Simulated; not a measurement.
**The puckered SnS monolayer under a gate**

Aim: charge, voltage and capacitance of the puckered SnS monolayer in a field-effect set-up.

Main program and level: unnamed code; plane-wave DFT, PBE-D3(BJ), built-in PAW.

### Step 1. The starting structure

The cell holds 4 atoms: 2 Sn and 2 S. Cell: a = 4.300 Å, b = 4.080 Å, c = 36.238 Å, α = 90.0°, β = 90.0°, γ = 90.0°. Vacuum lies along c.

### Step 2. Relaxing the slab

The starting cell is a guess, so the in-plane lattice and the atoms are relaxed first, with the slab cut off from its images along the normal.

input.yaml reads:

```yaml
crystal:
  lattice:
    - [4.3, 0.0, 0.0]
    - [0.0, 4.08, 0.0]
    - [0.0, 0.0, 36.2376000003]
  atoms:
    - { symbol: Sn, position: [0.06, 0.0, 0.4636068614] }
    - { symbol: S, position: [0.44, 0.5, 0.466366426] }
    - { symbol: S, position: [0.94, 0.0, 0.533633574] }
    - { symbol: Sn, position: [0.56, 0.5, 0.5363931386] }
  periodic: [true, true, false]
kpoints:
  mp_grid: { grid: [8, 8, 1] }
hamiltonian:
  xc: pbe
  dispersion: d3bj
scf:
  occupations: { method: fermi_dirac, width: 0.05 }
  convergence: { dr2_threshold: 1.0e-09 }
relax:
  f_tol: 0.004
  max_steps: 90
  cell: {}
output:
  write_potential: true
  write_density: true
  volumetric_format: npy
```

On the command line:

```sh
> dft run input.yaml --threads 4 --pin off --max-ram 8192MiB --backend cpu --events-out ev --progress --plain --runs-dir out
```

Numbers of over 12 decimals in the logs are rounded to 6 here.

What it wrote:

```text
Warning: relax.cell: scf.convergence.dr2_threshold = 1e-9 eV is looser than the 2.50455619898e-10 eV advised for a relaxation that steers and ends on the stress (1e-10 eV for each atom of the cell: 4, times the square of relax.cell.stress_2d_tol = 0.05 N/m over 12.6 Å (the atoms' height at the walk's start and 5 Å past either face), 3.956e-2 GPa, over a crystal's default 0.05). What an SCF threshold leaves in a stress goes as its square root, and in the free energy as the threshold itself, and one threshold admits the most on a small cell: [figures from the program's tests cut] Set scf.convergence.dr2_threshold to 2.50455619898e-10 eV or tighter. [rest of the remark cut]
Engine: dft, x86_64-unknown-linux-gnu
Pseudopotentials: kind: paw
Pseudopotential: Sn, paw, valence charge 14, recommended cutoff 420 eV (normal), Sn.paw
Pseudopotential: S, paw, valence charge 6, recommended cutoff 420 eV (normal), S.paw
Functional definition: PBE
  parameter kappa = 0.804
  parameter beta = 0.066725
  exchange = pbe_x(kappa = kappa, mu = beta*pi^2/3)
  correlation = pbe_c(beta = beta)
Crystal: 4 atoms, lattice volume = 635.752 Å³
Basis set: ecut = 420 eV, 12427 PW (Γ), exchange–correlation on 60×60×486 points (8 copies of the dense FFT grid, shifted against one another)
Bands: 24, of which v1, the nominal top of the filled ones, is band 20 counted from 1 (19 counted from 0)
Symmetry: 4 space group operations
Space group: Pmn21 (ITA 31), of the structure as read, at distance tolerance 8.6e-5 Å
k-points: 25 of 64 (time reversal used)
Non-local potential: Sn, projectors of the file, l = 0: 2, l = 1: 2, l = 2: 2, l = 3: 2
Non-local potential: S, projectors of the file, l = 0: 2, l = 1: 2, l = 2: 2
PAW form: soft (Blöchl's): semilocal exchange-correlation on the pseudo side does not see the compensation charge
PAW one-centre angular grid: Sn, 590 points (default); XC on 64 Gauss nodes
PAW one-centre angular grid: S, 110 points (default); XC on 64 Gauss nodes
Initial density: superposition of atomic densities (neutral atoms: chi_scale 0, normalization atom), corrected by the library's trained network
Initial wavefunctions: pseudopotential atomic-orbital guess
Functional: x = pbe(κ = 0.804, μ = 0.219515), c = pbe(β = 0.066725)
SCF iter   1: F=—  HF=-13854.916623 eV  |F-HF|=—  |Δ(HF+E_count)|=         —  Δρ=8.77e-4  dr2=8.78e-3  ethr=1.77e-3  ⟨swp⟩=12.1  Hψ=4243  notcnv=0
preconditioner: auto → Resta (q_TF=auto, 1.721 Å⁻¹)  ε∞=1.6  [insulator: Δε(μ)=1.509 eV  Ē_g=8.278 eV  σ=0.050 eV  W_gap=1.00  n_scr=58 (ndim 8)  ℏωp=6.6 eV  f_vac=0.801  D(μ)=0.00/eV (n_scr^D=0)  ε∞_Penn≈1.6  vacuum switching on, ρ_ref=5.0e-3 e/Å³]
SCF iter   2: F=—  HF=-13854.913920 eV  |F-HF|=—  |Δ(HF+E_count)|=   2.70e-3  Δρ=4.25e-4  dr2=1.64e-3  ethr=2.19e-5  ⟨swp⟩=3.0  Hψ=1473  notcnv=0
SCF iter   3: F=—  HF=-13854.913880 eV  |F-HF|=—  |Δ(HF+E_count)|=   4.01e-5  Δρ=1.83e-4  dr2=2.74e-4  ethr=4.09e-6  ⟨swp⟩=3.5  Hψ=1328  notcnv=0
SCF iter   4: F=—  HF=-13854.914032 eV  |F-HF|=—  |Δ(HF+E_count)|=   1.52e-4  Δρ=4.85e-5  dr2=2.23e-5  ethr=6.85e-7  ⟨swp⟩=2.9  Hψ=1275  notcnv=0
SCF iter   5: F=—  HF=-13854.914114 eV  |F-HF|=—  |Δ(HF+E_count)|=   8.25e-5  Δρ=1.86e-5  dr2=3.26e-6  ethr=5.58e-8  ⟨swp⟩=2.8  Hψ=1232  notcnv=0
SCF iter   6: F=—  HF=-13854.914204 eV  |F-HF|=—  |Δ(HF+E_count)|=   8.98e-5  Δρ=6.89e-6  dr2=4.44e-7  ethr=8.15e-9  ⟨swp⟩=3.6  Hψ=1313  notcnv=0
SCF iter   7: F=—  HF=-13854.914204 eV  |F-HF|=—  |Δ(HF+E_count)|=   3.46e-8  Δρ=1.55e-6  dr2=1.76e-8  ethr=1.11e-9  ⟨swp⟩=3.6  Hψ=1320  notcnv=0
SCF iter   8: F=-13854.914204 eV  HF=-13854.914204 eV  |F-HF|=2.59e-9  |Δ(HF+E_count)|=   2.68e-8  Δρ=3.11e-7  dr2=5.91e-10  ethr=2.50e-12  ⟨swp⟩=10.0  Hψ=5567  notcnv=0
SCF 1 converged in 8 iterations: F = -13854.914204 eV  dr2 = 5.91e-10
  greatest PAW one-centre occupation: 0.992 electrons in one spin orbital (limit 2), on the Sn atom at site 3 (counted from 0), in its partial waves of l = 2
relax step   1: F+E_penalty+E_count = -13854.91420396 eV  Δ(F+E_penalty+E_count) = +0.000e0 eV  max|allowed force component| = 6.266e-1 eV/Å  Δτ_max = 0.0000 Å  P = +1.928 N/m  Ω = 635.752 Å³  fix = [c, alpha, beta]  reactions: c +0.000 N/m  (8 SCF iters, accepted)
Crystal: 4 atoms, lattice volume = 637.367 Å³
Basis set: ecut = 420 eV, 12435 PW (Γ), exchange–correlation on 60×60×486 points (8 copies of the dense FFT grid, shifted against one another)
Initial density: handed on by an earlier stage of this run
Initial wavefunctions: those handed on with the density
iter 1 solved again at ethr=4.48e-4 eV; its pass at ethr=3.10e-3 eV (dr2=1.79e-1 eV) is discarded
SCF iter   1: F=—  HF=-13855.106134 eV  |F-HF|=—  |Δ(HF+E_count)|=         —  Δρ=4.11e-3  dr2=1.80e-1  ethr=4.48e-4  ⟨swp⟩=2.0  Hψ=5139  notcnv=0
preconditioner: auto → Resta (q_TF=auto, 1.720 Å⁻¹)  ε∞=1.7  [insulator: Δε(μ)=1.653 eV  Ē_g=7.947 eV  σ=0.050 eV  W_gap=1.00  n_scr=58 (ndim 8)  ℏωp=6.6 eV  f_vac=0.794  D(μ)=0.00/eV (n_scr^D=0)  ε∞_Penn≈1.7  vacuum switching on, ρ_ref=4.6e-3 e/Å³]
SCF iter   2: F=—  HF=-13855.069735 eV  |F-HF|=—  |Δ(HF+E_count)|=   3.64e-2  Δρ=2.46e-3  dr2=3.41e-2  ethr=4.48e-4  ⟨swp⟩=4.2  Hψ=1457  notcnv=0
SCF iter   3: F=—  HF=-13855.066489 eV  |F-HF|=—  |Δ(HF+E_count)|=   3.25e-3  Δρ=1.02e-3  dr2=6.91e-3  ethr=8.53e-5  ⟨swp⟩=3.5  Hψ=1243  notcnv=0
SCF iter   4: F=—  HF=-13855.066102 eV  |F-HF|=—  |Δ(HF+E_count)|=   3.87e-4  Δρ=1.74e-4  dr2=1.59e-4  ethr=1.73e-5  ⟨swp⟩=2.6  Hψ=895  notcnv=0
SCF iter   5: F=—  HF=-13855.066180 eV  |F-HF|=—  |Δ(HF+E_count)|=   7.77e-5  Δρ=4.59e-5  dr2=1.14e-5  ethr=3.98e-7  ⟨swp⟩=2.9  Hψ=1210  notcnv=0
SCF iter   6: F=—  HF=-13855.066279 eV  |F-HF|=—  |Δ(HF+E_count)|=   9.90e-5  Δρ=1.15e-5  dr2=7.21e-7  ethr=2.84e-8  ⟨swp⟩=3.5  Hψ=1351  notcnv=0
SCF iter   7: F=—  HF=-13855.066365 eV  |F-HF|=—  |Δ(HF+E_count)|=   8.67e-5  Δρ=2.47e-6  dr2=4.69e-8  ethr=1.80e-9  ⟨swp⟩=3.2  Hψ=1199  notcnv=0
SCF iter   8: F=—  HF=-13855.066365 eV  |F-HF|=—  |Δ(HF+E_count)|=   1.42e-8  Δρ=1.07e-6  dr2=1.35e-8  ethr=1.17e-10  ⟨swp⟩=2.6  Hψ=1212  notcnv=0
SCF iter   9: F=-13855.066365 eV  HF=-13855.066365 eV  |F-HF|=2.91e-11  |Δ(HF+E_count)|=  6.38e-10  Δρ=2.26e-7  dr2=4.19e-10  ethr=2.50e-12  ⟨swp⟩=10.1  Hψ=5497  notcnv=0
SCF 2 converged in 9 iterations: F = -13855.066365 eV  dr2 = 4.19e-10
  Residual-converged pass: ⟨swp⟩=1.1  Hψ=703  notcnv=0  max |occ|·‖R‖ = 7.0e-9 eV (tolerance 1.0e-8 eV)  dr2=4.19e-10  dr2_onsite=5.71e-11  max |Δocc| = 8.4e-19
[...]
preconditioner: auto → Resta (q_TF=auto, 1.720 Å⁻¹)  ε∞=1.7  [insulator: Δε(μ)=1.657 eV  Ē_g=7.955 eV  σ=0.050 eV  W_gap=1.00  n_scr=58 (ndim 8)  ℏωp=6.6 eV  f_vac=0.799  D(μ)=0.00/eV (n_scr^D=0)  ε∞_Penn≈1.7  vacuum switching on, ρ_ref=4.6e-3 e/Å³]
SCF iter   2: F=—  HF=-13855.083416 eV  |F-HF|=—  |Δ(HF+E_count)|=   1.27e-3  Δρ=3.79e-4  dr2=8.45e-4  ethr=1.30e-5  ⟨swp⟩=3.4  Hψ=1189  notcnv=0
SCF iter   3: F=—  HF=-13855.083294 eV  |F-HF|=—  |Δ(HF+E_count)|=   1.22e-4  Δρ=1.56e-4  dr2=1.81e-4  ethr=2.11e-6  ⟨swp⟩=3.0  Hψ=973  notcnv=0
SCF iter   4: F=—  HF=-13855.083281 eV  |F-HF|=—  |Δ(HF+E_count)|=   1.33e-5  Δρ=3.40e-5  dr2=7.96e-6  ethr=4.52e-7  ⟨swp⟩=2.8  Hψ=908  notcnv=0
SCF iter   5: F=—  HF=-13855.083321 eV  |F-HF|=—  |Δ(HF+E_count)|=   3.98e-5  Δρ=9.77e-6  dr2=6.60e-7  ethr=1.99e-8  ⟨swp⟩=3.2  Hψ=1237  notcnv=0
SCF iter   6: F=—  HF=-13855.083408 eV  |F-HF|=—  |Δ(HF+E_count)|=   8.72e-5  Δρ=2.60e-6  dr2=6.20e-8  ethr=1.65e-9  ⟨swp⟩=3.4  Hψ=1288  notcnv=0
SCF iter   7: F=—  HF=-13855.083408 eV  |F-HF|=—  |Δ(HF+E_count)|=   1.31e-9  Δρ=5.94e-7  dr2=1.85e-9  ethr=1.55e-10  ⟨swp⟩=2.8  Hψ=1200  notcnv=0
SCF iter   8: F=-13855.083408 eV  HF=-13855.083408 eV  |F-HF|=6.18e-11  |Δ(HF+E_count)|=   1.89e-9  Δρ=1.51e-7  dr2=1.18e-10  ethr=2.50e-12  ⟨swp⟩=11.8  Hψ=4989  notcnv=0
SCF 3 converged in 8 iterations: F = -13855.083408 eV  dr2 = 1.18e-10
  greatest PAW one-centre occupation: 0.992 electrons in one spin orbital (limit 2), on the Sn atom at site 0 (counted from 0), in its partial waves of l = 2
relax step   3: F+E_penalty+E_count = -13855.08340793 eV  Δ(F+E_penalty+E_count) = -1.704e-2 eV  max|allowed force component| = 7.100e-2 eV/Å  Δτ_max = 0.0336 Å  P = +0.047 N/m  Ω = 638.076 Å³  energy of the carried Pulay correction = -7.149e-5 eV  fix = [c, alpha, beta]  reactions: c +0.000 N/m  (8 SCF iters, accepted)
[...]
relax step   4: F+E_penalty+E_count = -13855.08525640 eV  Δ(F+E_penalty+E_count) = -1.848e-3 eV  max|allowed force component| = 4.275e-2 eV/Å  Δτ_max = 0.0147 Å  P = -0.102 N/m  Ω = 643.962 Å³  energy of the carried Pulay correction = -2.514e-4 eV  fix = [c, alpha, beta]  reactions: c +0.000 N/m  (7 SCF iters, accepted)
[...]
relax step   5: F+E_penalty+E_count = -13855.08603059 eV  Δ(F+E_penalty+E_count) = -7.742e-4 eV  max|allowed force component| = 6.531e-3 eV/Å  Δτ_max = 0.0108 Å  P = -0.055 N/m  Ω = 644.511 Å³  energy of the carried Pulay correction = -2.681e-4 eV  fix = [c, alpha, beta]  reactions: c +0.000 N/m  (7 SCF iters, accepted)
[...]
relax step   6: F+E_penalty+E_count = -13855.08631377 eV  Δ(F+E_penalty+E_count) = -2.832e-4 eV  max|allowed force component| = 7.664e-3 eV/Å  Δτ_max = 0.0040 Å  P = +0.038 N/m  Ω = 642.985 Å³  energy of the carried Pulay correction = -2.217e-4 eV  fix = [c, alpha, beta]  reactions: c +0.000 N/m  (7 SCF iters, accepted)
[...]
relax step   7: F+E_penalty+E_count = -13855.08637644 eV  Δ(F+E_penalty+E_count) = -6.267e-5 eV  max|allowed force component| = 1.663e-3 eV/Å  Δτ_max = 0.0018 Å  P = -0.007 N/m  Ω = 643.759 Å³  energy of the carried Pulay correction = -2.452e-4 eV  fix = [c, alpha, beta]  reactions: c +0.000 N/m  (6 SCF iters, accepted)
Initial wavefunctions: pseudopotential atomic-orbital guess (no wavefunctions were taken with the density)
iter 1 solved again at ethr=8.60e-7 eV; its pass at ethr=3.10e-3 eV (dr2=3.44e-4 eV) is discarded
SCF iter   1: F=—  HF=-13855.086537 eV  |F-HF|=—  |Δ(HF+E_count)|=         —  Δρ=7.27e-6  dr2=6.16e-8  ethr=8.60e-7  ⟨swp⟩=5.0  Hψ=5976  notcnv=0
eigensolver tolerance schedule: the retry pair's looser diagonalisation over-reported the residual by 5585.70 of it (diagonalisation noise at an unbounded share of the residual, at the tolerance the schedule requests for it); recorded, not acted on — ethr = c·dr2/N_el stays at c = 1.0e-1
SCF iter   2: F=—  HF=-13855.086600 eV  |F-HF|=—  |Δ(HF+E_count)|=   6.24e-5  Δρ=3.40e-6  dr2=2.45e-8  ethr=1.54e-10  ⟨swp⟩=5.2  Hψ=2324  notcnv=0
SCF iter   3: F=—  HF=-13855.086601 eV  |F-HF|=—  |Δ(HF+E_count)|=   9.76e-7  Δρ=1.84e-6  dr2=3.81e-9  ethr=6.12e-11  ⟨swp⟩=2.8  Hψ=1190  notcnv=0
SCF iter   4: F=—  HF=-13855.086601 eV  |F-HF|=—  |Δ(HF+E_count)|=   7.37e-7  Δρ=4.13e-7  dr2=1.20e-9  ethr=2.50e-12  ⟨swp⟩=15.9  Hψ=5485  notcnv=0
SCF iter   5: F=-13855.086601 eV  HF=-13855.086601 eV  |F-HF|=3.23e-9  |Δ(HF+E_count)|=   5.64e-8  Δρ=1.06e-7  dr2=7.88e-11  ethr=2.50e-12  ⟨swp⟩=10.0  Hψ=3894  notcnv=0
SCF 8 converged in 5 iterations: F = -13855.086601 eV  dr2 = 7.88e-11
relax step   8: F+E_penalty+E_count = -13855.08660132 eV  Δ(F+E_penalty+E_count) = -2.249e-4 eV  max|allowed force component| = 1.780e-3 eV/Å  Δτ_max = 0.0000 Å  P = -0.008 N/m  Ω = 643.759 Å³  fix = [c, alpha, beta]  reactions: c +0.000 N/m  stress off target by 1.89e-2 N/m on what of the cell is left free  SCF on the basis re-selected at this cell (its energy is not comparable with the rows above)  (5 SCF iters)
basis re-selected at this cell: Δ(F+E_penalty+E_count) = -2.249e-4 eV, ΔP = -0.002 N/m vs the last step (what re-selecting the basis moved, of the pressure what is left beyond the Pulay correction that the steps carried, after the strain that the cell walked since its last selection, with what the two solves' SCF thresholds leave and, on support functions, any second-order correction that the steps lacked; it is no m [...]
SCF converged after 5 iterations
Free energy (F): -13855.086601 eV
Harris-Foulkes:  -13855.086601 eV  (|F-HF|=3.23e-9)
Internal energy: -13855.086601 eV  (E = F + TS)
E sigma→0 (E₀):  -13855.086601 eV
Fermi energy:    -3.887334 eV
--- Per-component energies (eV) ---
  E_band       = -702.821705
  E_kinetic    = 581.939024
  E_local      = -62511.849947  (includes V_loc(G=0)·N_el)
  E_nonlocal   = -8.445038
  E_hartree    = 31156.197574
  E_xc         = -959.226131
  E_vxc        = -365.851086  (∫ρ·V_xc dr)
  E_paw        = -9467.455518  (= ΣΔE_a)
  E_vpaw       = -711.010962  (= ΣTr[D̂ρ^β])
  E_aug_tail   = 0.000002  (compensation charges beyond the density's cutoff)
  E_ewald      = 27354.650756
  E_disp       = -0.897323  (pairwise vdW)
  E_smearing   = -0.000000  (= −TS)
  E_closure    = 0.000000  (closes the sum)
  Σ components = -13855.086601   (vs F -13855.086601, Δ=0.00e0)
--- Forces (eV/Å), atoms counted from 1 ---
  atom   1  Sn    -0.00040512     0.00000000     0.00177971
  atom   2  S      0.00040535     0.00000000     0.00054806
  atom   3  S      0.00040535     0.00000000    -0.00054806
  atom   4  Sn    -0.00040512     0.00000000    -0.00177971
  max |Σ_I F_I| component: 4.59e-7 eV/Å
--- 2D stress c σ (N/m, compression-positive) ---
        0.002183       0.000000       0.000000
        0.000000      -0.018885       0.000000
        0.000000       0.000000       0.000000
  P = ½ c Tr σ = -0.0084 N/m
--- Band table (eV; the first three rows and the last of 25) ---
  k-point 0: bands = [... 16 lower, -7.5529, -6.2674, -6.1782, -4.7327, -2.9408, -1.3997, -0.9969, -0.7252]
  k-point 1: bands = [... 16 lower, -7.4311, -6.2478, -5.9443, -4.8294, -2.8045, -1.2471, -1.0838, -0.9434]
  k-point 2: bands = [... 16 lower, -7.1114, -6.1993, -5.4888, -5.1074, -2.4111, -2.3288, -1.2974, -1.0365]
  k-point 24: bands = [... 16 lower, -7.7726, -7.7726, -5.9849, -5.9849, -1.1740, -1.1740, -0.3798, -0.3798]
  the weakly bound empty levels are not read free of the cell's end (no_gap_told)
--- Relaxed structure (7 steps of the walk, 7 accepted, 1 SCFs on fresh bases) ---
  F+E_penalty+E_count = -13855.08660132 eV   max|allowed force component| = 1.780e-3 eV/Å   (the final SCF, on the basis selected at the relaxed cell)
  cell:  # Å, volume = 643.7588 Å³
    - [4.380290, 0.0, 0.0]
    - [0.0, 4.055653, 0.0]
    - [0.0, 0.0, 36.2376000003]
  atoms:
    - { symbol: Sn, position: [0.049185, 0, 0.459323] }
    - { symbol: S, position: [0.450815, 0.5, 0.470049] }
    - { symbol: S, position: [0.950815, 0, 0.529951] }
    - { symbol: Sn, position: [0.549185, 0.5, 0.540677] }
```

It took 47 s on 4 threads of Intel Xeon Platinum 8488C (Sapphire Rapids), shared host; peak memory 1.1 GiB.

The steps of the relaxation:

```tsv
step	energy less that of the first step (eV)	largest force component (eV/Å)	volume (Å³)
1	0.0000	0.6266	635.75
2	-0.1522	0.2812	637.37
3	-0.1692	0.0710	638.08
4	-0.1711	0.0427	643.96
5	-0.1718	0.0065	644.51
6	-0.1721	0.0077	642.99
7	-0.1722	0.0017	643.76
8*	-0.1724	0.0018	643.76
```

Relaxation steps marked * repeat the geometry before them on a plane-wave basis chosen anew for their cell, so energy and pressure can jump there.

Forces are held to the 4 operations that the run works with; a distortion that breaks them can't arise in this run.

```tsv
cell as run	before	after	change
a (Å)	4.300	4.380	+1.9 %
b (Å)	4.080	4.056	-0.6 %
```

The atoms that moved most (Å, along periodic axes as changes of fractional coordinates times the final cell, across vacuum about the mean position):

```tsv
atom	dx	dy	dz	length
Sn1	-0.047	0.000	-0.155	0.162
Sn4	-0.047	0.000	0.155	0.162
S2	0.047	0.000	0.133	0.142
S3	0.047	0.000	-0.133	0.142
```

The relaxed structure:

```cif
data_structure
_symmetry_space_group_name_H-M 'P 1'
_symmetry_Int_Tables_number 1
_cell_length_a 4.3803
_cell_length_b 4.0557
_cell_length_c 36.2376
_cell_angle_alpha 90.000
_cell_angle_beta 90.000
_cell_angle_gamma 90.000
_cell_volume 643.76
loop_
_atom_site_label
_atom_site_type_symbol
_atom_site_fract_x
_atom_site_fract_y
_atom_site_fract_z
_atom_site_occupancy
Sn1 Sn 0.04918 0.00000 0.45932 1
S2 S 0.45082 0.50000 0.47005 1
S3 S 0.95082 0.00000 0.52995 1
Sn4 Sn 0.54918 0.50000 0.54068 1
```

The lattice constant a goes from 4.300 to 4.380 Å.

(Continued in part 2 of 3.)

[Logs are printed without paths, hosts, clocks, repeated set-up lines and the standing remarks that a program may print on its own settings, such as how far it seeks lower states.]

[Hosts, paths, dates, database ids (printed as entryN), source tags and the programs' standing remarks are cut or masked in the printed files.]

[Maps of the electrostatic potential energy from the program leave out the sawtooth potential of an applied field or a dipole correction, so their vacuum need not be flat; planar profiles and work functions include it.]
